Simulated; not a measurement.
# Twisted h-SiC/h-AlN monolayer on bilayer, 46.83° (114 atoms) in motion, part 3 of 3

How do the atoms of twisted h-SiC/h-AlN monolayer on bilayer, 46.83° (114 atoms) move, and what local order do they keep?

Kohn-Sham DFT, PBE+D4, PAW (set soft_2), plane waves.

The cell: 38 Si, 38 C, 19 Al and 19 N. Only the Γ point is sampled, in a cell whose shortest periodic width is 12 Å.

So far. Step 2 (Dynamics started at 300 K): Over the second half of 83 fs the temperature averages 180 K, rising from about 162 to 195 K (means over the first and last quarter of that half). The conserved energy stays within 0.090 meV/atom, peak to peak. From first frame to last N has the largest mean square displacement, 0.044 Å² at the end; the farthest move is 0.47 Å.

**4. Single point at the last frame (continued)**

Planar average of the electrostatic potential energy along the normal, with the Fermi level as zero, after a running mean with a triangular window 4 Å wide at its base:

| height (Å) | potential energy (eV) |
| --- | --- |
| 0.0 | 3.84 |
| 0.6 | 3.82 |
| 1.0 | 3.81 |
| 1.6 | 3.78 |
| 2.1 | 3.76 |
| 2.7 | 3.69 |
| 3.1 | 3.52 |
| 3.7 | 2.60 |
| 4.2 | 0.78 |
| 4.8 | -2.87 |
| 5.2 | -5.73 |
| 5.8 | -8.27 |
| 6.4 | -7.46 |
| 6.8 | -5.45 |
| 7.4 | -3.65 |
| 7.9 | -3.81 |
| 8.5 | -5.88 |
| 8.9 | -7.66 |
| 9.5 | -7.64 |
| 10.0 | -5.71 |
| 10.6 | -2.93 |
| 11.0 | -1.81 |
| 11.6 | -2.30 |
| 12.0 | -3.59 |
| 12.6 | -4.45 |
| 13.2 | -3.15 |
| 13.7 | -1.25 |
| 14.3 | 1.36 |
| 14.7 | 2.80 |
| 15.3 | 3.69 |
| 15.8 | 3.87 |
| 16.4 | 3.91 |
| 16.8 | 3.90 |
| 17.4 | 3.89 |
| 17.8 | 3.87 |
| 18.4 | 3.85 |

ELF in the ca plane at fractional y = 0.242, with atoms of C and Si and N and Al within 0.2 Å of it. It is the smooth field of the valence electrons, not physical close to the nuclei.

Ten even steps from '0' (0.00) to '9' (0.90), each cell a mean:
```
00000000002452324300000000047888642000000000
00000000002465556400111110013344310000000000
00000000002579998412333431134333210000000000
00000000013577568513422342268998520000000000
00000000013577568512433442168987531000000000
00000000001357776303799862146776420000000000
00000000000011221004787873112233210000000000
00000000000112211005888883133223210000000000
00000000001356664103789862147665210000000000
00000000013588887201244421135543100000000000
00000000002454455200233320011211000000000000
00000000001355553102577752012222100000000000
00000000012467764103899972147886421000000000
00000000014689986202577752278678641000000000
00000000014799986201233320278678641000000000
00000000002455454101345420168987521000000000
00000000001356765114788741024211110000000000
00000000002467786225888851011000110000000000
00000000013688887324433541012211110000000000
00000000013578986215777741001221100000000000
00000000001234432016888862000110000000000000
00000000000001000026744773013443210000000000
00000000000122221015777761047998642000000000
00000000001344334202444320158889753100000000
```
Columns run along c (18.6 Å), rows up along a (13.6 Å). Atoms in or near the plane, at fractional coordinates: C at (0.33, 0.82), Si at (0.33, 0.96), Si at (0.50, 0.82), C at (0.50, 0.10), N at (0.67, 0.40), Al at (0.69, 0.28).

Electrostatic potential energy in the ca plane at fractional y = 0.242, with atoms of C and Si and N and Al within 0.2 Å of it. With pseudopotentials it is smooth inside the atoms' cores, unlike the true potential.

Ten even steps from '0' (-29 eV) to '9' (6 eV), each cell a mean:
```
99999999999850002799999999999768999999999999
99999999999861004899988999987668999999999999
99999999999986458999743589986446899999999999
99999999999983017998300058997568999999999999
99999999999984017998400068998679999999999999
99999999999998679999754689998889999999999999
99999999999998889999852699986457899999999999
99999999999999899999830489974446899999999999
99999999999987789999875789985557899999999999
99999999999862148999987789998889999999999999
99999999999850037999988899999999999999999999
99999999999975468999987899998889999999999999
99999999999988789999865689998789999999999999
99999999999986689999853589993028999999999999
99999999999974358999876789993028999999999999
99999999999862147999988999997556899999999999
99999999999986678999877899985464589999999999
99999999999986469997312689984564589999999999
99999999999983038986100489997556899999999999
99999999999987679998534799999989999999999999
99999999999988889999733799999999999999999999
99999999999999899999500499999889999999999999
99999999999998889999733799999658999999999999
99999999999974236899988999998306999999999999
```
Columns run along c (18.6 Å; values clipped at the 3rd and 97th percentile), rows up along a (13.6 Å). Atoms in or near the plane, at fractional coordinates: C at (0.33, 0.82), Si at (0.33, 0.96), Si at (0.50, 0.82), C at (0.50, 0.10), N at (0.67, 0.40), Al at (0.69, 0.28).

Mean Löwdin charges: Al +1.15, C -0.99, N -1.08, Si +1.09 e (they miss 1.1 % of the electrons, so they add up to more than the cell's charge). The potential slopes across the vacuum by 0.035 eV/Å: the slab bears a dipole, and with periodic images along the normal there is no flat vacuum level to read.

Local excerpt of 13 atoms (numbers count through the whole input) about Si67, which bears the longest force; x, y, z are measured from there.

| atom | x | y | z | distance (Å) | bonds | Löwdin charge (e) | Fx | Fy | Fz (eV/Å) |
| --- | --- | --- | --- | --- | --- | --- | --- | --- | --- |
| Si67 | 0.00 | 0.00 | 0.00 | 0.00 | 3 | 1.09 | -0.65 | -2.06 | -0.04 |
| C70 | 0.68 | 1.58 | -0.19 | 1.73 | 3 | -1.00 | 0.48 | 1.99 | 0.29 |
| C62 | -1.79 | -0.25 | -0.03 | 1.81 | 3 | -1.01 | 0.36 | 0.53 | 0.00 |
| C68 | 1.08 | -1.50 | -0.06 | 1.84 | 3 | -1.00 | -0.35 | 1.00 | 0.17 |
| Si75 | 2.48 | 1.77 | -0.13 | 3.05 | 3 | 1.06 | -0.08 | 0.31 | -0.13 |
| Si61 | -2.84 | 1.22 | -0.17 | 3.10 | 3 | 1.10 | -0.12 | -0.81 | 0.34 |
| Si57 | 0.31 | -3.09 | -0.04 | 3.10 | 3 | 1.08 | -0.22 | -1.40 | -0.09 |
| Si69 | -0.39 | 3.10 | -0.16 | 3.13 | 3 | 1.09 | 1.64 | -0.45 | -0.21 |
| Si59 | -2.50 | -1.89 | 0.11 | 3.14 | 3 | 1.12 | -1.06 | 0.44 | 0.23 |
| Si73 | 2.86 | -1.33 | -0.18 | 3.16 | 3 | 1.09 | -0.37 | 1.26 | 0.35 |
| N112 | 0.30 | -0.57 | 3.13 | 3.20 | 3 | -1.08 | 0.25 | 1.25 | 0.26 |
| C32 | -0.02 | -0.02 | -3.40 | 3.40 | 3 | -0.99 | 0.18 | 0.97 | 0.19 |
| Al79 | -1.49 | -0.35 | 3.14 | 3.49 | 3 | 1.14 | 0.07 | 0.87 | -0.68 |

The column of bonds counts only the pairs C-Si within 2.23 Å, Al-N within 2.27 Å; other neighbours, such as metal atoms beside each other in a compound, aren't counted, and periodic images can show an atom twice.

**5. What came out**

```json
{"mean temperature, second half": "179.9 K", "temperature swing, second half": "19.63 K", "slope of the conserved energy against time, by least squares": "0.0496 meV/atom/ps", "free energy per atom": "-449.4715 eV/atom", "r.m.s. force component": "0.5825 eV/Å", "gap (highest filled to lowest empty level)": "2.279 eV", "wall time of the 2 DFT runs": "20 min"}
```

**Reading.** Over the second half of 83 fs the temperature averages 180 K, rising from about 162 to 195 K (means over the first and last quarter of that half). The conserved energy stays within 0.090 meV/atom, peak to peak. The mean temperature of 180 K lies well off the 300 K of the input: without a thermostat, part of the starting kinetic energy flows into potential energy (about half from a start near a minimum). The run spans 0.08 ps, too short for its means to be equilibrium values. Counting bonds as in the table, all Al atoms have 3, all C atoms have 3, all N atoms have 3 and all Si atoms have 3 bonded neighbours. The highest filled and lowest empty levels differ by 2.28 eV at Γ alone; the mesh holds the band edges only if they fold onto it, so the gap at this level can be narrower or closed, while semilocal functionals tend to narrow gaps against experiment.

Caveats: The program warns that the dispersion model switches its C6 values near this geometry, which can put artefacts into forces and pressure. The slab bears a dipole and has periodic images along its normal, so a spurious field crosses the vacuum.

Wall times in the study that this comes from, which may hold more runs than are used here (PBE+D4, AlSi2C2N, 114 atoms, k-mesh 1×1×1, cutoff 420 eV), all on 4 threads of Arm Neoverse V2, shared host:

| run | wall time |
| --- | --- |
| dynamics of 83 steps | 19 min |
| SCF and DOS | 49 s |

[Logs are printed without paths, hosts, clocks, repeated set-up lines and the standing remarks that a program may print on its own settings, such as how far it seeks lower states.]

[Hosts, paths, dates, database ids (printed as entryN), source tags and the programs' standing remarks are cut or masked in the printed files.]
